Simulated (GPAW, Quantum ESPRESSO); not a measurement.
# Near-edge structure at the N K edge of InCo3N (Pm-3m)

Aim: the N K edge of InCo3N (Pm-3m) by two routes, a Lanczos recursion (XSpectra) and a sum over empty bands (GPAW), to see which features are robust.

Calculated with Quantum ESPRESSO 7.5; core-hole supercells, plane-wave PAW LDA (first program; GPAW 26.7.0 follows as the second).

### 1. Set-up

Symmetry: Pm-3m, No. 221, cubic system. The conventional cell has a = 3.827 Å, b = 3.827 Å, c = 3.827 Å, α = 90.00°, β = 90.00°, γ = 90.00°. Nearest to In lie 12 Co at 2.71 Å. Nearest to Co lie 2 N at 1.91 Å. N has 6 Co at 1.91 Å nearest. Farther neighbours and most contacts between anions are not listed.

### 2. Ground state of the crystal (Quantum ESPRESSO)

A plain self-consistent run shows whether there is a gap and which moments survive; both decide the set-up of the core-hole run.

scf.in

```
&control
   calculation='scf', prefix='x', pseudo_dir='../pp', outdir='tmp', tprnfor=.true.
/
&system
   ibrav=0, nat=5, ntyp=3, nbnd=32
   ecutwfc=46, ecutrho=370
   occupations='smearing', smearing='mv', degauss=0.015
   nspin=2
   starting_magnetization(2)=0.33
/
&electrons
   conv_thr=5.0e-08, electron_maxstep=120
   mixing_beta=0.3, mixing_mode='local-TF'
/
ATOMIC_SPECIES
In 1.0 In.lda-dn-kjpaw.UPF
Co 1.0 Co.lda-n-kjpaw.UPF
N3 1.0 N.lda-n-kjpaw.UPF
CELL_PARAMETERS angstrom
  3.82710140 0.00000000 0.00000000
  0.00000000 3.82710140 0.00000000
  0.00000000 0.00000000 3.82710140
ATOMIC_POSITIONS crystal
In   0.00000000 0.00000000 0.00000000
Co   0.00000000 0.50000000 0.50000000
Co   0.50000000 0.00000000 0.50000000
Co   0.50000000 0.50000000 0.00000000
N3   0.50000000 0.50000000 0.50000000
K_POINTS automatic
7 7 7 0 0 0
```

In.lda-dn-kjpaw.ld1.in

```
&input
   title='In', zed=49., rel=1, iswitch=3, dft='PZ',
   config='[Kr] 5s2 5p1 4d10'
/
&inputp
   file_pseudopw='In.lda-dn-kjpaw.UPF', author='',
   lpaw=.true.,
   pseudotype=3,
   lloc=-1,
   rcloc=1.9,
   which_augfun='PSQ',
   rmatch_augfun_nc=.true.,
   nlcc=.true.,
   new_core_ps=.true.,
   rcore=1.2,
   tm=.true.,
   lgipaw_reconstruction=.true., use_paw_as_gipaw=.true.
/
6
5S  1  0  2.00  0.00  1.80  2.00  0.0
5S  1  0  0.00  3.00  1.80  2.00  0.0
5P  2  1  1.00  0.00  1.90  2.50  0.0
5P  2  1  0.00  6.00  1.90  2.50  0.0
4D  3  2 10.00  0.00  1.40  1.70  0.0
4D  3  2  0.00  5.00  1.40  1.70  0.0
```

Co.lda-n-kjpaw.ld1.in

```
&input
   title='Co', zed=27., rel=1, iswitch=3, dft='PZ',
   config='[Ar] 4s2 4p0 3d7'
/
&inputp
   file_pseudopw='Co.lda-n-kjpaw.UPF', author='',
   lpaw=.true.,
   pseudotype=3,
   lloc=-1,
   rcloc=1.9,
   which_augfun='PSQ',
   rmatch_augfun_nc=.true.,
   nlcc=.true.,
   new_core_ps=.true.,
   rcore=1.2,
   tm=.true.,
   lgipaw_reconstruction=.true., use_paw_as_gipaw=.true.
/
6
4S  1 0 2.00  0.00  1.30  2.20  0.0
4S  1 0 0.00  6.30  1.30  2.20  0.0
4P  2 1 0.00  0.00  1.30  2.20  0.0
4P  2 1 0.00  6.50  1.30  2.20  0.0
3D  3 2 7.00  0.00  1.30  1.80  0.0
3D  3 2 0.00 -0.20  1.30  1.80  0.0
```

N.lda-n-kjpaw.ld1.in

```
&input
   title='N', zed=7., rel=1, iswitch=3, dft='PZ',
   config='[He] 2s2 2p3'
/
&inputp
   file_pseudopw='N.lda-n-kjpaw.UPF', author='',
   lpaw=.true.,
   pseudotype=3,
   lloc=-1,
   rcloc=1.2,
   which_augfun='PSQ',
   rmatch_augfun_nc=.true.,
   nlcc=.true.,
   new_core_ps=.true.,
   rcore=0.7,
   tm=.true.,
   lgipaw_reconstruction=.true., use_paw_as_gipaw=.true.
/
4
2S  1  0  2.00  0.00  1.00  1.30  0.0
2S  1  0  0.00  2.00  1.00  1.30  0.0
2P  2  1  3.00  0.00  0.90  1.35  0.0
2P  2  1  0.00  0.05  0.90  1.35  0.0
```

Launch:

```bash
$ OMP_NUM_THREADS=1 mpirun --oversubscribe --bind-to none -np 4 pw.x -nk 4 -in scf.in > scf.out
```

The program printed:

```text
     [... banner and references ...]
using ibrav=0 with symmetry is DISCOURAGED, use correct ibrav instead

     G-vector sticks info
     --------------------

     Using Slab Decomposition

     bravais-lattice index     =            0
     lattice parameter (alat)  =       7.2322  a.u.
     unit-cell volume          =     378.2740 (a.u.)^3
     number of atoms/cell      =            5
     number of atomic types    =            3
     number of electrons       =        45.00
     number of Kohn-Sham states=           32
     kinetic-energy cutoff     =      46.0000  Ry
     charge density cutoff     =     370.0000  Ry
     scf convergence threshold =      5.0E-08
     mixing beta               =       0.3000
     number of iterations used =            8  local-TF  mixing
     Exchange-correlation= SLA  PZ   NOGX NOGC
                           (   1   1   0   0   0   0   0)

     celldm(1)=   7.232173  celldm(2)=   0.000000  celldm(3)=   0.000000
     celldm(4)=   0.000000  celldm(5)=   0.000000  celldm(6)=   0.000000

     crystal axes: (cart. coord. in units of alat)
               a(1) = (   1.000000   0.000000   0.000000 )
               a(2) = (   0.000000   1.000000   0.000000 )
               a(3) = (   0.000000   0.000000   1.000000 )

     reciprocal axes: (cart. coord. in units 2 pi/alat)
               b(1) = (  1.000000  0.000000  0.000000 )
               b(2) = (  0.000000  1.000000  0.000000 )
               b(3) = (  0.000000  0.000000  1.000000 )

     PseudoPot. #1 for In:     Pseudo is Projector augmented-wave + core cor, Zval = 13.0

     PseudoPot. #2 for Co:     Pseudo is Projector augmented-wave + core cor, Zval =  9.0

     ../pp/N.lda-n-kjpaw.UPF
     Pseudo is Projector augmented-wave + core cor, Zval =  5.0
     Shape of augmentation charge: PSQ
     Using radial grid of 1085 points,  4 beta functions with:
                l(1) =   0
                l(2) =   0
                l(3) =   1
                l(4) =   1
     Q(r) pseudized with 0 coefficients

     atomic species   valence    mass     pseudopotential
     In               13.00     1.00000     In( 1.00)
     Co                9.00     1.00000     Co( 1.00)
     N3                5.00     1.00000     N ( 1.00)

     Starting magnetic structure
     atomic species   magnetization
     In              0.000
     Co              0.330
     N3              0.000

     48 Sym. Ops., with inversion, found

   Cartesian axes

     site n.     atom                  positions (alat units)
         1        In     tau(   1) = (   0.0000000   0.0000000   0.0000000  )
         2        Co     tau(   2) = (   0.0000000   0.5000000   0.5000000  )
         3        Co     tau(   3) = (   0.5000000   0.0000000   0.5000000  )
         4        Co     tau(   4) = (   0.5000000   0.5000000   0.0000000  )
         5        N3     tau(   5) = (   0.5000000   0.5000000   0.5000000  )

     number of k points=    20  Marzari-Vanderbilt smearing, width (Ry)=  0.0150
                       cart. coord. in units 2pi/alat
        k(    1) = (   0.0000000   0.0000000   0.0000000), wk =   0.0029155
        k(    2) = (   0.0000000   0.0000000   0.1428571), wk =   0.0174927
        k(    3) = (   0.0000000   0.0000000   0.2857143), wk =   0.0174927
        k(    4) = (   0.0000000   0.0000000   0.4285714), wk =   0.0174927
        k(    5) = (   0.0000000   0.1428571   0.1428571), wk =   0.0349854
[...]
k(   18) = (   0.2857143   0.2857143   0.4285714), wk =   0.0699708
        k(   19) = (   0.2857143   0.4285714   0.4285714), wk =   0.0699708
        k(   20) = (   0.4285714   0.4285714   0.4285714), wk =   0.0233236

     Dense  grid:    45553 G-vectors     FFT dimensions: (  45,  45,  45)

     Smooth grid:    15895 G-vectors     FFT dimensions: (  32,  32,  32)

     Generating pointlists ...
[...]
iteration #  5     ecut=    46.00 Ry     beta= 0.30
     Davidson diagonalization with overlap
     ethr =  3.34E-05,  avg # of iterations =  5.1

     total energy              =    -899.92244120 Ry
     estimated scf accuracy    <       0.00098516 Ry

     total magnetization       =     2.41 Bohr mag/cell
     absolute magnetization    =     2.67 Bohr mag/cell

[...]
total energy              =    -899.92280609 Ry
[...]
iteration # 12     ecut=    46.00 Ry     beta= 0.30
     Davidson diagonalization with overlap
     ethr =  1.70E-09,  avg # of iterations =  2.1

     total energy              =    -899.92280634 Ry
     estimated scf accuracy    <       0.00000012 Ry

     total magnetization       =     2.37 Bohr mag/cell
     absolute magnetization    =     2.59 Bohr mag/cell

     iteration # 13     ecut=    46.00 Ry     beta= 0.30
     Davidson diagonalization with overlap
     ethr =  2.75E-10,  avg # of iterations =  3.1

     total energy              =    -899.92280657 Ry
     estimated scf accuracy    <       0.00000005 Ry

     total magnetization       =     2.36 Bohr mag/cell
     absolute magnetization    =     2.58 Bohr mag/cell

     iteration # 14     ecut=    46.00 Ry     beta= 0.30
     Davidson diagonalization with overlap
     ethr =  1.19E-10,  avg # of iterations =  1.6

     Magnetic moment per site  (integrated on atomic sphere of radius R)
     atom   1 (R=0.292)  charge= 10.8617  magn= -0.0296
     atom   2 (R=0.206)  charge=  6.3937  magn=  0.7481
     atom   3 (R=0.206)  charge=  6.3937  magn=  0.7481
     atom   4 (R=0.206)  charge=  6.3937  magn=  0.7481
     atom   5 (R=0.206)  charge=  4.1275  magn=  0.0747

     End of self-consistent calculation

 ------ SPIN UP ------------

          k = 0.0000 0.0000 0.0000 (  1935 PWs)   bands (ev):

    -2.8858  -0.0742  -0.0742   0.0236   0.0236   0.0236   5.4909   9.0229
     9.0229   9.0229  10.9731  10.9731  10.9731  11.4995  11.4995  12.9313
    12.9313  13.3316  13.3316  13.3316  13.8018  13.8018  13.8018  14.1027
    15.8604  16.9450  16.9450  16.9450  20.2237  20.2237  23.9033  25.1123

          k = 0.0000 0.0000 0.1429 (  1983 PWs)   bands (ev):

    -2.7998  -0.0680  -0.0465   0.0210   0.0210   0.0256   5.5732   8.5660
[...]
k = 0.0000 0.0000 0.2857 (  1988 PWs)   bands (ev):

[...]
k = 0.0000 0.0000 0.4286 (  1996 PWs)   bands (ev):

[...]
k = 0.0000 0.1429 0.1429 (  1997 PWs)   bands (ev):

[...]
------ SPIN DOWN ----------

[...]
k = 0.2857 0.2857 0.4286 (  2006 PWs)   bands (ev):

[...]
k = 0.2857 0.4286 0.4286 (  1989 PWs)   bands (ev):

[...]
k = 0.4286 0.4286 0.4286 (  1974 PWs)   bands (ev):

[...]
6.6981   8.4126  11.4881  11.7514  11.7514  12.8083  12.8083  12.9790
    13.0028  13.0028  13.0998  14.1649  14.1649  14.7505  14.8367  14.8367
    16.2368  16.2368  16.3006  17.2418  21.7631  22.4558  22.4558  24.7921

     the Fermi energy is    14.4857 ev

!    total energy              =    -899.92280661 Ry
     total all-electron energy =    -20208.666328 Ry
     estimated scf accuracy    <          6.1E-09 Ry
     smearing contrib. (-TS)   =       0.00191257 Ry
     internal energy E=F+TS    =    -899.92471918 Ry

     The total energy is F=E-TS. E is the sum of the following terms:
     one-electron contribution =     -17.23717625 Ry
     hartree contribution      =      67.41970066 Ry
     xc contribution           =    -147.87980475 Ry
     ewald contribution        =    -285.12700604 Ry
     one-center paw contrib.   =    -517.10043279 Ry

     total magnetization       =     2.36 Bohr mag/cell
     absolute magnetization    =     2.58 Bohr mag/cell

     convergence has been achieved in  14 iterations

     Forces acting on atoms (cartesian axes, Ry/au):

     atom    1 type  1   force =     0.00000000    0.00000000    0.00000000
     atom    2 type  2   force =     0.00000000    0.00000000    0.00000000
     atom    3 type  2   force =     0.00000000    0.00000000    0.00000000
     atom    4 type  2   force =     0.00000000    0.00000000    0.00000000
     atom    5 type  3   force =     0.00000000    0.00000000    0.00000000

     Total force =     0.000000     Total SCF correction =     0.000000

     XML data file, charge density, pseudopotentials, collected wavefunctions

=------------------------------------------------------------------------------=
   JOB DONE.
=------------------------------------------------------------------------------=
```

It took 15 s on 4 MPI ranks of Arm Neoverse V2, shared host; peak memory 0.12 GiB; 58 s of CPU time.

Absorbing atoms carry a label of their own (element plus a letter or digit), as the spectrum program needs them as separate species.

The mesh shows no gap, so the system is treated as a metal and the core electron is put at the Fermi level (neutral cell).

Site moments (μB): -0.03, 0.75, 0.75, 0.75, 0.07.

### 3. Spectrum without a core hole, N atom 5 (Quantum ESPRESSO)

This cheap baseline ignores the attraction of the hole: it shows the absorber's empty states as they are in the ground state.

The absorber has 6 Co at 1.91 Å (octahedral, site symmetry m-3m).

xspectra.in

```
&input_xspectra
   calculation='xanes_dipole', edge='K'
   prefix='x', outdir='tmp', xiabs=3, xe0=14.4857
   xonly_plot=.false., x_save_file='xanes.sav'
   xniter=3000, xcheck_conv=20, xerror=0.005
   xcoordcrys=.false., xepsilon(1)=1, xepsilon(2)=0, xepsilon(3)=0
/
&plot
   xnepoint=413, xemin=-10, xemax=45, terminator=.true., cut_occ_states=.true.
   xgamma=0.4
/
&pseudos
   filecore='../N.wfc'
/
&cut_occ
   cut_desmooth=0.1, cut_stepl=0.05, cut_stepu=0.05, cut_ierror=1e-5
/
8 8 8 0 0 0
```

Launch:

```bash
$ OMP_NUM_THREADS=1 mpirun --oversubscribe --bind-to none -np 4 xspectra.x -nk 4 -in xspectra.in > xspectra.out
```

The program printed:

```text
     [... banner and references ...]
Reading input_file

     calculation: xanes_dipole

     xepsilon  [cartesian coordinates]:   1.000000   0.000000   0.000000

     xonly_plot: FALSE
        => complete calculation: Lanczos + spectrum plot

     filecore (core-wavefunction file): ../N.wfc

     main plot parameters:
        cut_occ_states: TRUE
        gamma_mode:  constant
        -> using xgamma [eV]:  0.40
        xemin [eV]: -10.00
        xemax [eV]:  45.00
        xnepoint:  413
        xe0 [eV]:  14.485700 (energy zero read in input file)

[...]
Results of STEP 1 successfully written in x_save_file
     x_save_file name:
     ->  xanes.sav
     x_save_file version:  2

     ... End STEP 1 ...

     ... Begin STEP 2 ...

     The spectrum is calculated using the following parameters:
        xe0 [eV]:   14.4857
        the occupied states are elimintate from the spectrum
        xemin [eV]: -10.00
        xemax [eV]:  45.00
        xnepoint:  413
        constant broadening parameter [eV]:    0.400
        Core level energy [eV]:  -409.9
         (from electron binding energy of neutral atoms in X-ray data booklet)

     Cross-section successfully written in xanes.dat

     ... End STEP 2 ...

                                END JOB XSpectra
```

The job ended after 54 s (4 MPI ranks; peak memory 0.13 GiB; 3.6 min of CPU time).

The N K spectrum, N atom 5, no core hole (energy from the energy zero of the input (xe0, at the border of filled and empty states); intensity scaled to a mean of 1 over the first 20 eV; the points at xe0, where the cut of filled states can leave a spike, are interpolated):

```tsv
E (eV)	intensity
-2.00	0.09
-1.25	0.14
-0.50	0.34
0.25	1.09
1.00	1.38
1.75	1.56
2.50	1.96
3.25	1.80
4.00	1.07
4.75	0.80
5.50	0.85
6.25	0.82
7.00	1.15
7.75	1.66
8.50	0.86
9.25	0.58
10.00	0.52
10.75	0.54
11.50	0.64
12.25	0.63
13.00	0.74
13.75	0.99
14.50	1.34
15.25	1.39
16.00	1.26
16.75	0.85
17.50	0.58
18.25	0.60
19.00	0.59
19.75	0.65
20.50	0.61
21.25	0.51
22.00	0.52
22.75	0.69
23.50	0.63
24.25	0.46
25.00	0.35
25.75	0.45
26.50	0.50
27.25	0.63
28.00	0.76
28.75	0.81
29.50	0.79
30.25	0.67
31.00	0.48
31.75	0.53
```

Main maxima below 24 eV (height): 2.8 eV (2.12), 5.5 eV (0.85), 7.8 eV (1.66), 14.8 eV (1.57), 19.9 eV (0.66) and 22.6 eV (0.71). A K edge sees empty p states; the first features are N p mixed into the empty d states of the Co neighbours, and the broad ones above probably into the cations' higher empty bands.

### 4. Another broadening

The final state's lifetime shortens with energy, so measured features broaden above the edge; the saved Lanczos coefficients are redrawn with a width that grows.

xspectra_plot.in

```
&input_xspectra
   calculation='xanes_dipole', edge='K'
   prefix='x', outdir='tmp', xiabs=3, xe0=14.4857
   xonly_plot=.true., x_save_file='xanes.sav'
   xniter=3000, xcheck_conv=20, xerror=0.005
   xcoordcrys=.false., xepsilon(1)=1, xepsilon(2)=0, xepsilon(3)=0
/
&plot
   xnepoint=413, xemin=-10, xemax=45, terminator=.true., cut_occ_states=.true.
   gamma_mode='variable', gamma_energy(1)=4, gamma_energy(2)=25, gamma_value(1)=0.3, gamma_value(2)=2.5
/
&pseudos
   filecore='../N.wfc'
/
&cut_occ
   cut_desmooth=0.1, cut_stepl=0.05, cut_stepu=0.05, cut_ierror=1e-5
/
8 8 8 0 0 0
```

Launch:

```bash
$ OMP_NUM_THREADS=1 xspectra.x -in xspectra_plot.in > xspectra_plot.out
```

The program printed:

```text
     [... banner and references ...]
Reading input_file
     -------------------------------------------------------------------------

     calculation: xanes_dipole

     xonly_plot: TRUE
        => only the spectrum plot

     main plot parameters:
        cut_occ_states: TRUE
        gamma_mode:  variable
        -> first, constant up to point ( 4.00, 0.30) [eV]
        -> then, linear up to point (25.00, 2.50) [eV]
        -> finally, constant up to xemax
        xemin [eV]: -10.00
        xemax [eV]:  45.00
        xnepoint:  413
[...]
xemin [eV]: -10.00
        xemax [eV]:  45.00
        xnepoint:  413
        energy-dependent broadening parameter:
         -> first, constant up to point ( 4.00, 0.30) [eV]
         -> then, linear up to point (25.00, 2.50) [eV]
         -> finally, constant up to xemax
        Core level energy [eV]:  -409.9
         (from electron binding energy of neutral atoms in X-ray data booklet)

     Cross-section successfully written in xanes.dat

     -------------------------------------------------------------------------
                                END JOB XSpectra
     -------------------------------------------------------------------------
[key lines of the parts left out:]
Fermi level [eV]:  14.8412
```

It took 8.1 s on 1 MPI rank; peak memory 0.1 GiB.

With a Lorentzian half width 0.3 eV up to 4 eV, rising linearly to 2.5 eV at 25 eV, the maxima are 2.8 eV (2.31), 7.6 eV (1.36) and 15.0 eV (1.07).

### 5. Reference energy of the supercell (Quantum ESPRESSO)

The photon energy needs a difference of total energies, so the cell and mesh of the coming hole run are first run without a hole.

scf.in

```
&control
   calculation='scf', prefix='x', pseudo_dir='../pp', outdir='tmp', tprnfor=.true.
/
&system
   ibrav=0, nat=10, ntyp=3, nbnd=64
   ecutwfc=46, ecutrho=370
   occupations='smearing', smearing='mv', degauss=0.015
   nspin=2
   starting_magnetization(2)=0.33
/
&electrons
   conv_thr=1.0e-07, electron_maxstep=120
   mixing_beta=0.3, mixing_mode='local-TF'
/
ATOMIC_SPECIES
In 1.0 In.lda-dn-kjpaw.UPF
Co 1.0 Co.lda-n-kjpaw.UPF
N 1.0 N.lda-n-kjpaw.UPF
CELL_PARAMETERS angstrom
  3.82710140 0.00000000 3.82710140
  0.00000000 3.82710140 3.82710140
  -3.82710140 0.00000000 3.82710140
ATOMIC_POSITIONS crystal
In   0.00000000 0.00000000 0.00000000
In   0.50000000 0.00000000 0.50000000
Co   0.00000000 0.50000000 0.00000000
Co   0.50000000 0.50000000 0.50000000
Co   0.50000000 0.00000000 0.00000000
Co   0.00000000 0.00000000 0.50000000
Co   0.00000000 0.50000000 0.50000000
Co   0.50000000 0.50000000 0.00000000
N    0.25000000 0.50000000 0.75000000
N    0.75000000 0.50000000 0.25000000
K_POINTS automatic
7 7 7 0 0 0
```

Launch:

```bash
$ OMP_NUM_THREADS=1 mpirun --oversubscribe --bind-to none -np 4 pw.x -nk 4 -in scf.in > scf.out
```

The program printed:

```text
     [... banner and references ...]
[banner, memory and clock lines left out]
Found identity + ( -0.5000  0.0000 -0.5000) symmetry
     This is a supercell, fractional translations are disabled
     using ibrav=0 with symmetry is DISCOURAGED, use correct ibrav instead

     G-vector sticks info

     bravais-lattice index     =            0
     lattice parameter (alat)  =      10.2278  a.u.
[...]
atom    2 type  1   force =     0.00000000    0.00000000   -0.00000000
     atom    3 type  2   force =    -0.00000000    0.00000000   -0.00000000
[...]
atom    9 type  3   force =     0.00000000   -0.00000000   -0.00000000
     atom   10 type  3   force =     0.00000000   -0.00000000    0.00000000

     Total force =     0.000000     Total SCF correction =     0.000000

     XML data file, charge density, pseudopotentials, collected wavefunctions
[key lines of the parts left out:]
!    total energy              =   -1799.84560354 Ry
total magnetization       =     4.73 Bohr mag/cell
the Fermi energy is    14.4866 ev
convergence has been achieved in  15 iterations
```

It took 85 s on 4 MPI ranks; peak memory 0.25 GiB; 5.7 min of CPU time.

Reference energy: -549905.825 eV with the cores included.

(Part 1 of 4 ends here.)

[Banner, clock and machine lines of the logs are left out without a mark of their own.]

[Logs are printed without paths, hosts, clocks, repeated set-up lines and the standing remarks that a program may print on its own settings, such as how far it seeks lower states.]

[Hosts, paths, dates, database ids (printed as entryN), source tags and the programs' standing remarks are cut or masked in the printed files.]

[Lists of maxima count a maximum above −3 eV only where it reaches 4 % of the highest in the window and stands out from its surroundings by 2 % of it (1.5 % where it reaches 55 %); shoulders and weaker maxima are passed over, and of the rest the first, up to two pre-edge ones and the few strongest are named.]
